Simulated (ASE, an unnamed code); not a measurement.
## 60-degree dislocation dipole in AlN (shuffle set) (120 atoms): a reference run and its variants

The cell holds 120 atoms: 60 Al and 60 N. Its edges and angles: a = 26.822 Å, b = 15.252 Å, c = 3.097 Å, α = 92.9°, β = 90.0°, γ = 85.0°. It derives from AlN (zinc-blende). Zinc-blende AlN (a = 4.38 Å), x, y, z along [11-2], [111], [1-10], 5 x 2 x 1 period; two opposite 60-degree dislocations along z, half a cell apart on one glide plane, laid by the isotropic elastic field summed over images, cell tilted by half the Burgers vector; not relaxed, displaced by a Gaussian of 0.02 Å.

Geometry: as built.

Reference run: Kohn-Sham DFT, PBE, PAW (set soft_2), plane waves (unnamed code), cutoff 420 eV, k-mesh 1×1×5, gaussian smearing of 0.025 eV.

| Item | Value |
| --- | --- |
| r.m.s. force component | 0.9249 eV/Å |
| pressure | 5.319 GPa |
| spacing of highest filled and lowest empty level | 0.0492 eV |
| SCF cycles | 24 |
| time | 79 s on 4 threads of Intel Xeon 6975P-C (Granite Rapids), shared host |

Variants, in no order:
A. functional r2SCAN (500 eV)
B. Γ point alone
C. k-mesh 2×2×6
D. spin polarised
E. cutoff 200 eV

**Question.** Rank the variants by how far their forces lie from the reference's, least first.

C, D, A, E, B.

```csv
variant,"Δ force, r.m.s. (meV/Å)",share of r.m.s. force (%)
C. k-mesh 2×2×6,5.88,0.635
D. spin polarised,35.0,3.78
A. functional r2SCAN (500 eV),61.1,6.61
E. cutoff 200 eV,136,14.7
B. Γ point alone,759,82.1
```

The cell is under 6 Å thick along one periodic direction, so every atom has periodic images of itself close by, which move with it and show among its neighbours and in g(r).

[Logs are printed without paths, hosts, clocks, repeated set-up lines and the standing remarks that a program may print on its own settings, such as how far it seeks lower states.]

[Hosts, paths, dates, database ids (printed as entryN), source tags and the programs' standing remarks are cut or masked in the printed files.]
